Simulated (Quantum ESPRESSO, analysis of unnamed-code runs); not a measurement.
**CaO (Fm-3m):Be_Ca (0), modes by finite differences (Quantum ESPRESSO)**

Aim: the highest vibrational modes at Be_Ca in CaO (Fm-3m), charge 0, from forces under small displacements. Model: a cell of 64 host atoms with 1 Ca taken out and 1 Be put in.

Calculated with Quantum ESPRESSO 7.5; Quantum ESPRESSO plane-wave DFT, PBE, GBRV 1.5 PBE potentials; relaxation and finite-displacement force constants of a defect supercell.

## (1) The structure

The cell holds 64 atoms: 31 Ca, 32 O and 1 Be. Its edges and angles: a = 9.661 Å, b = 9.661 Å, c = 9.661 Å, α = 90.0°, β = 90.0°, γ = 90.0°. It derives from CaO. Nearest the centre at fractional (0.500, 0.500, 0.500): Be57 at 0.04 Å, O63 at 2.40 Å, O62 at 2.40 Å, O46 at 2.41 Å, O31 at 2.42 Å, O53 at 2.42 Å, O61 at 2.45 Å, Ca59 at 3.39 Å.

The host's cell was relaxed beforehand at this level; the supercell's shortest repeat is 9.7 Å, and it is sampled at the zone centre.

## (2) Relaxation

Harmonic modes want a structure without forces; the start is slightly displaced and has no symmetry.

pw.in

```
&CONTROL
  calculation = 'relax'
  prefix = 'pwscf'
  outdir = './tmp'
  pseudo_dir = './pseudo'
  tprnfor = .true.
  disk_io = 'low'
  nstep = 90
  forc_conv_thr = 0.00047
  etot_conv_thr = 0.0001
/
&SYSTEM
  ibrav = 0
  nat = 64
  ntyp = 3
  ecutwfc = 45
  ecutrho = 360
  nbnd = 261
  occupations = 'smearing'
  smearing = 'fd'
  degauss = 0.00073499
  nosym = .true.
/
&ELECTRONS
  conv_thr = 6d-08
  electron_maxstep = 100
  mixing_beta = 0.5
/
&IONS
  ion_dynamics = 'bfgs'
/
ATOMIC_SPECIES
Ca    40.0780 ca_pbe_v1.uspp.F.UPF
O     15.9990 o_pbe_v1.2.uspp.F.UPF
Be     9.0122 be_pbe_v1.4.uspp.F.UPF
CELL_PARAMETERS angstrom
   9.6614336492    0.0000000000    0.0000000000
   0.0000000000    9.6614336492    0.0000000000
   0.0000000000    0.0000000000    9.6614336492
ATOMIC_POSITIONS crystal
Ca    -0.0012450504   -0.0020561529   -0.0003855975
Ca     0.0006527684    0.2517637856    0.2501703263
Ca     0.2491419793   -0.0012184222    0.2511624762
Ca     0.2525381063    0.2504234911   -0.0019148224
O     -0.0014877686    0.0024841330    0.2503149881
O     -0.0026892513    0.2498700563   -0.0018059835
O      0.2490229896   -0.0007576606   -0.0011074651
O      0.2508591558    0.2499020550    0.2490848699
Ca     0.0006359892    0.0012884040    0.4974491001
Ca    -0.0003985901    0.2484773264    0.7497311653
Ca     0.2479980941    0.0000321232    0.7499411799
Ca     0.2495274960    0.2483730264    0.4993848889
O     -0.0016943586   -0.0021040491    0.7503489944
O     -0.0017223375    0.2518169603    0.5011125486
O      0.2468982605    0.0004224977    0.4982895137
O      0.2500513235    0.2500677415    0.7469128343
Ca    -0.0003624036    0.4996028694    0.0014935680
Ca    -0.0018342725    0.7511458577    0.2482937738
Ca     0.2494856495    0.4986951111    0.2522492489
Ca     0.2508821876    0.7537754218    0.0009966167
O      0.0013119058    0.5013052145    0.2490581964
O     -0.0001087237    0.7520965660   -0.0006156707
O      0.2502931235    0.4999670492    0.0009458480
O      0.2494334556    0.7497634483    0.2503763128
Ca     0.0001599501    0.4986570739    0.5013907611
Ca    -0.0020159760    0.7481351905    0.7480088486
Ca     0.2515012869    0.4994401322    0.7484924033
Ca     0.2482362534    0.7506538333    0.4983622917
O     -0.0019749836    0.5009532639    0.7481420339
O     -0.0005006061    0.7499895023    0.4993085881
O      0.2499160156    0.5020785324    0.4991974884
O      0.2480448443    0.7471483336    0.7496820874
Ca     0.4994530982    0.0004115708   -0.0007207697
Ca     0.4992568829    0.2488801107    0.2491930394
Ca     0.7502487623   -0.0005905222    0.2501559425
Ca     0.7529517160    0.2507438619   -0.0024469813
O      0.5026914167    0.0005399981    0.2485383950
O      0.5014082521    0.2500274115   -0.0009551665
O      0.7490164365   -0.0015423670    0.0000747078
O      0.7516594070    0.2494953356    0.2506533566
Ca     0.5029120617   -0.0018857304    0.5003998200
Ca     0.4995242369    0.2483554365    0.7484073059
Ca     0.7499762688    0.0006736010    0.7491746725
Ca     0.7500844448    0.2511212756    0.5004604305
O      0.5013486666    0.0007163465    0.7507576603
O      0.5028359674    0.2509675146    0.5002010123
O      0.7511022336   -0.0014269989    0.4994756915
O      0.7512315266    0.2509793371    0.7524039316
Ca     0.5000162601    0.4977296416    0.0030232267
Ca     0.5016967867    0.7483562417    0.2521360551
Ca     0.7500503074    0.4971837584    0.2493473734
Ca     0.7492098939    0.7524698946   -0.0012297378
O      0.4996062427    0.4995703110    0.2494116203
O      0.4985808410    0.7503401466    0.0016718088
O      0.7509687656    0.4985599977   -0.0017851633
O      0.7501847141    0.7489029886    0.2490216271
Be     0.4973921656    0.5030282642    0.5014231105
Ca     0.4984879459    0.7514100551    0.7520842980
Ca     0.7462900640    0.4991477278    0.7493976465
Ca     0.7510064570    0.7498114171    0.4996422405
O      0.4999093746    0.5028774079    0.7533535092
O      0.4991851730    0.7485619464    0.5041803627
O      0.7484788832    0.4991097563    0.5000567952
O      0.7507502710    0.7515976442    0.7506070174
K_POINTS gamma
```

Launch:

```console
OMP_NUM_THREADS=1 mpirun -n 4 pw.x -in pw.in > pw.out
```

Log:

```text
[shortened: banners, details of potentials and solvers, and blank lines are left out]
     gamma-point specific algorithms are used
     one sub-group per band group will be used
     scalapack distributed-memory algorithm (size of sub-group:  2*  2 procs)
     bravais-lattice index     =            0
     lattice parameter (alat)  =      18.2575  a.u.
     unit-cell volume          =    6085.8512 (a.u.)^3
     number of atoms/cell      =           64
     number of atomic types    =            3
     number of electrons       =       506.00
     number of Kohn-Sham states=          261
     kinetic-energy cutoff     =      45.0000  Ry
     charge density cutoff     =     360.0000  Ry
     scf convergence threshold =      6.0E-08
     mixing beta               =       0.5000
     number of iterations used =            8  plain     mixing
     energy convergence thresh.=      1.0E-04
     force convergence thresh. =      4.7E-04
     Exchange-correlation=  SLA  PW   PBX  PBC
                           (   1   4   3   4   0   0   0)
     nstep                     =           90
     crystal axes: (cart. coord. in units of alat)
               a(1) = (   1.000000   0.000000   0.000000 )
               a(2) = (   0.000000   1.000000   0.000000 )
               a(3) = (   0.000000   0.000000   1.000000 )
     PseudoPot. # 1 for Ca read from file:
     ca_pbe_v1.uspp.F.UPF
     Pseudo is Ultrasoft + core correction, Zval = 10.0
[...]
PseudoPot. # 2 for O  read from file:
     o_pbe_v1.2.uspp.F.UPF
     Pseudo is Ultrasoft + core correction, Zval =  6.0
[...]
PseudoPot. # 3 for Be read from file:
     be_pbe_v1.4.uspp.F.UPF
     Pseudo is Ultrasoft, Zval =  4.0
[...]
atomic species   valence    mass     pseudopotential
     Ca               10.00    40.07800     Ca( 1.00)
     O                 6.00    15.99900     O ( 1.00)
     Be                4.00     9.01220     Be( 1.00)
     No symmetry found
     site n.     atom                  positions (alat units)
         1        Ca     tau(   1) = (  -0.0012451  -0.0020562  -0.0003856  )
         2        Ca     tau(   2) = (   0.0006528   0.2517638   0.2501703  )
         3        Ca     tau(   3) = (   0.2491420  -0.0012184   0.2511625  )
         4        Ca     tau(   4) = (   0.2525381   0.2504235  -0.0019148  )
[...]
number of k points=     1  Fermi-Dirac smearing, width (Ry)=  0.0007
                       cart. coord. in units 2pi/alat
        k(    1) = (   0.0000000   0.0000000   0.0000000), wk =   2.0000000
     Dense  grid:   350738 G-vectors     FFT dimensions: ( 120, 120, 120)
     Smooth grid:   124025 G-vectors     FFT dimensions: (  80,  80,  80)
     Check: negative core charge=   -0.000002
     starting charge     505.8306, renormalised to     506.0000
     Self-consistent Calculation
     iteration #  1     ecut=    45.00 Ry     beta= 0.50
     total energy              =   -3386.92327772 Ry
     estimated scf accuracy    <      16.59151867 Ry
     iteration #  2     ecut=    45.00 Ry     beta= 0.50
     total energy              =   -3391.36177029 Ry
     estimated scf accuracy    <      10.29930785 Ry
     iteration #  3     ecut=    45.00 Ry     beta= 0.50
     total energy              =   -3393.04559219 Ry
     estimated scf accuracy    <       0.22797370 Ry
[...]
[... 364 further cycles ...]
[...]
estimated scf accuracy    <       0.00000010 Ry
     iteration #  4     ecut=    45.00 Ry     beta= 0.50
     total energy              =   -3393.43214899 Ry
     estimated scf accuracy    <       0.00000001 Ry
     iteration #  5     ecut=    45.00 Ry     beta= 0.50
     total energy              =   -3393.43214899 Ry
     estimated scf accuracy    <          1.8E-09 Ry
     iteration #  6     ecut=    45.00 Ry     beta= 0.50
     End of self-consistent calculation
          k = 0.0000 0.0000 0.0000 ( 15552 PWs)   bands (ev):
   -89.9719 -30.3859 -30.3653 -30.3644 -30.3433 -30.3426 -30.3321 -30.3061
   -30.2763 -30.2719 -30.2716 -30.2641 -30.2639 -30.2560 -30.2507 -30.2504
   -30.2459 -30.2418 -30.2416 -30.2413 -30.2354 -30.2285 -30.2279 -30.2204
   -30.2198 -30.2191 -30.2095 -30.1986 -30.1973 -30.1779 -30.1741 -30.1714
[...]
the Fermi energy is     9.1502 ev
!    total energy              =   -3393.43214899 Ry
     estimated scf accuracy    <          1.3E-10 Ry
     smearing contrib. (-TS)   =       0.00000000 Ry
     internal energy E=F+TS    =   -3393.43214899 Ry
     The total energy is F=E-TS. E is the sum of the following terms:
     one-electron contribution =    -891.44150453 Ry
     hartree contribution      =     685.63607541 Ry
     xc contribution           =    -613.51190338 Ry
     ewald contribution        =   -2574.11481649 Ry
     convergence has been achieved in   6 iterations
     Forces acting on atoms (cartesian axes, Ry/au):
     atom    1 type  1   force =    -0.00020920   -0.00002820   -0.00007287
     atom    2 type  1   force =    -0.00018150    0.00011789    0.00001957
     atom    3 type  1   force =     0.00002561   -0.00007314    0.00010877
     atom    4 type  1   force =     0.00006505    0.00004314    0.00002263
[...]
Total force =     0.001900     Total SCF correction =     0.000041
     Energy error            =      9.5E-06 Ry
     Gradient error          =      5.5E-04 Ry/Bohr
     number of scf cycles    =  49
     number of bfgs steps    =  48
     energy             old  =   -3393.4321394543 Ry
     energy             new  =   -3393.4321489947 Ry
     CASE: energy            _new < energy            _old
     new trust radius        =       0.0019438004 bohr
     new conv_thr            =       0.0000000006 Ry
ATOMIC_POSITIONS (crystal)
Ca              -0.0012690094        0.0010866958        0.0010226940
Ca               0.0011191823        0.2512229879        0.2511387276
Ca               0.2515271554        0.0006478346        0.2501011330
Ca               0.2514616715        0.2502723164        0.0005533673
[...]
Check: negative core charge=   -0.000002
     Self-consistent Calculation
     iteration #  1     ecut=    45.00 Ry     beta= 0.50
     total energy              =   -3393.43215396 Ry
     estimated scf accuracy    <       0.00000355 Ry
     iteration #  2     ecut=    45.00 Ry     beta= 0.50
     total energy              =   -3393.43215468 Ry
     estimated scf accuracy    <       0.00000045 Ry
     iteration #  3     ecut=    45.00 Ry     beta= 0.50
     total energy              =   -3393.43215476 Ry
     estimated scf accuracy    <       0.00000006 Ry
     iteration #  4     ecut=    45.00 Ry     beta= 0.50
     total energy              =   -3393.43215477 Ry
     estimated scf accuracy    <          8.8E-09 Ry
     iteration #  5     ecut=    45.00 Ry     beta= 0.50
     total energy              =   -3393.43215477 Ry
     estimated scf accuracy    <          1.1E-09 Ry
     iteration #  6     ecut=    45.00 Ry     beta= 0.50
     End of self-consistent calculation
          k = 0.0000 0.0000 0.0000 ( 15552 PWs)   bands (ev):
   -89.9702 -30.3858 -30.3653 -30.3643 -30.3433 -30.3423 -30.3322 -30.3062
   -30.2771 -30.2720 -30.2715 -30.2645 -30.2640 -30.2563 -30.2509 -30.2501
   -30.2463 -30.2425 -30.2419 -30.2413 -30.2357 -30.2287 -30.2285 -30.2209
   -30.2206 -30.2184 -30.2091 -30.1969 -30.1963 -30.1760 -30.1740 -30.1717
[...]
the Fermi energy is     9.1503 ev
!    total energy              =   -3393.43215477 Ry
     estimated scf accuracy    <          1.0E-10 Ry
     smearing contrib. (-TS)   =       0.00000000 Ry
     internal energy E=F+TS    =   -3393.43215477 Ry
     The total energy is F=E-TS. E is the sum of the following terms:
     one-electron contribution =    -891.45336968 Ry
     hartree contribution      =     685.64259433 Ry
     xc contribution           =    -613.51220820 Ry
     ewald contribution        =   -2574.10917123 Ry
     convergence has been achieved in   6 iterations
     Forces acting on atoms (cartesian axes, Ry/au):
     atom    1 type  1   force =     0.00003038   -0.00000632   -0.00003157
     atom    2 type  1   force =    -0.00009381    0.00001500    0.00000583
     atom    3 type  1   force =    -0.00004252   -0.00003422    0.00013415
     atom    4 type  1   force =     0.00008428   -0.00003010   -0.00006805
[...]
Total force =     0.001389     Total SCF correction =     0.000041
     Energy error            =      5.8E-06 Ry
     Gradient error          =      2.8E-04 Ry/Bohr
     bfgs converged in  50 scf cycles and  49 bfgs steps
     (criteria: energy <  1.0E-04 Ry, force <  4.7E-04 Ry/Bohr)
     End of BFGS Geometry Optimization
     Final energy             =   -3393.4321547708 Ry
Begin final coordinates
ATOMIC_POSITIONS (crystal)
Ca              -0.0012690094        0.0010866958        0.0010226940
Ca               0.0011191823        0.2512229879        0.2511387276
Ca               0.2515271554        0.0006478346        0.2501011330
Ca               0.2514616715        0.2502723164        0.0005533673
[...]
End final coordinates
   JOB DONE.
```

Elapsed: 44 min, on 4 MPI ranks of Arm Neoverse V1, shared host; peak memory 2.1 GiB; 2.9 h of CPU time.

Step by step (22 of 50):

```
step  energy less that of the first step (eV)
   0                                   0.0000
   2                                  -0.2337
   5                                  -0.6145
   7                                  -0.6954
   9                                  -0.8236
  12                                  -1.1442
  14                                  -1.5872
  16                                  -1.9819
  19                                  -2.2091
  21                                  -2.2573
  23                                  -2.2671
  26                                  -2.2870
  28                                  -2.3166
  30                                  -2.3759
  33                                  -2.6969
  35                                  -2.7630
  37                                  -2.8320
  40                                  -2.8497
  42                                  -2.8529
  44                                  -2.8546
  47                                  -2.8556
  49                                  -2.8558
```

The atoms that moved most (Å):

```
atom      dx      dy      dz  length
Be57  -0.558   0.550   0.561   0.963
 O61  -0.092   0.062  -0.403   0.418
 O31   0.362   0.070   0.096   0.381
 O62  -0.086  -0.351   0.047   0.365
 O63   0.255  -0.019  -0.029   0.257
 O46  -0.001  -0.251  -0.030   0.252
 O53   0.029  -0.023  -0.235   0.238
Ca27  -0.081   0.009   0.078   0.113
```

First to last step the energy falls by 2.856 eV; the largest move, 0.96 Å, is that of Be57.

## (3) Displaced atoms

Forces at +u and −u give one row of force constants by a central difference; the threshold is tighter, since small differences of forces are read.

7 atoms, the light atom and those nearest to it (Ca27, Ca28, O31, Be57, Ca58, O61 and O62) are moved by ±0.015 Å along x, y and z, one at a time: 42 runs. The first:

pw.in

```
&CONTROL
  calculation = 'scf'
  prefix = 'pwscf'
  outdir = './tmp'
  pseudo_dir = './pseudo'
  tprnfor = .true.
  disk_io = 'low'
/
&SYSTEM
  ibrav = 0
  nat = 64
  ntyp = 3
  ecutwfc = 45
  ecutrho = 360
  nbnd = 261
  occupations = 'smearing'
  smearing = 'fd'
  degauss = 0.00073499
  nosym = .true.
/
&ELECTRONS
  conv_thr = 1d-09
  electron_maxstep = 100
  mixing_beta = 0.5
  startingpot = 'file'
  startingwfc = 'file'
/
ATOMIC_SPECIES
Ca    40.0780 ca_pbe_v1.uspp.F.UPF
O     15.9990 o_pbe_v1.2.uspp.F.UPF
Be     9.0122 be_pbe_v1.4.uspp.F.UPF
CELL_PARAMETERS angstrom
   9.6614336492    0.0000000000    0.0000000000
   0.0000000000    9.6614336492    0.0000000000
   0.0000000000    0.0000000000    9.6614336492
ATOMIC_POSITIONS crystal
Ca    -0.0012690094    0.0010866958    0.0010226940
Ca     0.0011191823    0.2512229879    0.2511387276
[... 28 atom lines left out ...]
O      0.2873446511    0.5093331360    0.5091265278
[... 21 atom lines left out ...]
O      0.5026099120    0.4971962083    0.2251218449
[... 3 atom lines left out ...]
Be     0.4396808075    0.5599057162    0.5594829633
[... 3 atom lines left out ...]
O      0.4903718948    0.5092430844    0.7116595155
O      0.4902546312    0.7121829201    0.5090380073
O      0.7748641637    0.4971600160    0.4970986698
O      0.7478173253    0.7495632400    0.7494293127
K_POINTS gamma
```

Log:

```text
[shortened: banners, details of potentials and solvers, and blank lines are left out]
[banner, memory and clock lines left out]
     gamma-point specific algorithms are used
     one sub-group per band group will be used
     bravais-lattice index     =            0
     lattice parameter (alat)  =      18.2575  a.u.
     unit-cell volume          =    6085.8512 (a.u.)^3
     number of atoms/cell      =           64
     number of atomic types    =            3
     number of electrons       =       506.00
     number of Kohn-Sham states=          261
     kinetic-energy cutoff     =      45.0000  Ry
     charge density cutoff     =     360.0000  Ry
     scf convergence threshold =      1.0E-09
     mixing beta               =       0.5000
     number of iterations used =            8  plain     mixing
     Exchange-correlation=  SLA  PW   PBX  PBC
                           (   1   4   3   4   0   0   0)
     crystal axes: (cart. coord. in units of alat)
[...]
Check: negative core charge=   -0.000002
     The initial density is read from file :
     ./tmp/pwscf.save/charge-density
     Self-consistent Calculation
     iteration #  1     ecut=    45.00 Ry     beta= 0.50
     total energy              =   -3393.42068530 Ry
     estimated scf accuracy    <       0.04644931 Ry
     iteration #  2     ecut=    45.00 Ry     beta= 0.50
[...]
total energy              =   -3393.43207582 Ry
     estimated scf accuracy    <          3.2E-09 Ry
     iteration # 10     ecut=    45.00 Ry     beta= 0.50
[...]
k = 0.0000 0.0000 0.0000 ( 15552 PWs)   bands (ev):
   -89.9828 -30.3871 -30.3672 -30.3654 -30.3452 -30.3435 -30.3335 -30.3053
[...]
the Fermi energy is     9.1502 ev
!    total energy              =   -3393.43207582 Ry
     estimated scf accuracy    <          6.2E-10 Ry
[...]
convergence has been achieved in  10 iterations
     Forces acting on atoms (cartesian axes, Ry/au):
     atom    1 type  1   force =     0.00002142   -0.00000369   -0.00004838
[...]
Total force =     0.006591     Total SCF correction =     0.000081
```

The job ended after 60 s (4 MPI ranks; peak memory 1.9 GiB).

Force on Be57 when it is itself moved (eV/Å):

```
move       Fx       Fy       Fz
  −x   0.2167   0.0245   0.0342
  +x  -0.1913  -0.0344  -0.0248
  −y   0.0351   0.1923  -0.0249
  +y  -0.0238  -0.2160   0.0343
  −z   0.0351  -0.0346   0.2020
  +z  -0.0239   0.0247  -0.2059
```

The 42 runs took 42 min together.

## (4) The modes

The force constants among the moved atoms are symmetrised, corrected on the diagonal by the sum over all atoms, weighted by the masses and diagonalised.

Frequencies (cm⁻¹): 182, 183, 208, 214, 214, 226, 255, 257, 257, 275, 275, 279, 301, 301, 315, 429, 429, 559, 593, 748, 748.

The highest, neighbours within 1.3 cm⁻¹ together:

```
mode (cm⁻¹)  modes   mostly on  share
        748      2        Be57   0.82
        593      1        Be57   0.78
        559      1   3 O atoms   0.96
        429      2   3 O atoms   0.98
        315      1  3 Ca atoms   0.53
        301      2   3 O atoms   0.98
        279      1   3 O atoms   0.99
        275      2  3 Ca atoms   0.58
```

## (5) Outcome

| Quantity | Value |
| --- | --- |
| atoms displaced | 7 |
| highest modes | 748 (2 modes), 593, 559, 429 (2 modes) cm⁻¹ |
| highest mode lies on | Be57, share 0.82 |

The highest mode lies at 748 cm⁻¹, with a share of 0.82 on Be57. In the relaxed cell the nearest neighbours of Be57 are O62 at 1.63 Å, O61 at 1.63 Å and O31 at 1.63 Å. The host's spectrum isn't part of this session; modes inside it are discrete here only because the other atoms are held. The runs told in this session's steps took 85 min of wall time together, on 4 MPI ranks. Limits: harmonic modes at zero temperature, one cell at the zone centre, and PBE's own bond lengths, which move frequencies by a few per cent; hydrogen in a bridge or a short hydrogen bond is strongly anharmonic, and modes on the outer displaced atoms depend on the cut.

[Logs are printed without paths, hosts, clocks, repeated set-up lines and the standing remarks that a program may print on its own settings, such as how far it seeks lower states.]

[Hosts, paths, dates, database ids (printed as entryN), source tags and the programs' standing remarks are cut or masked in the printed files.]
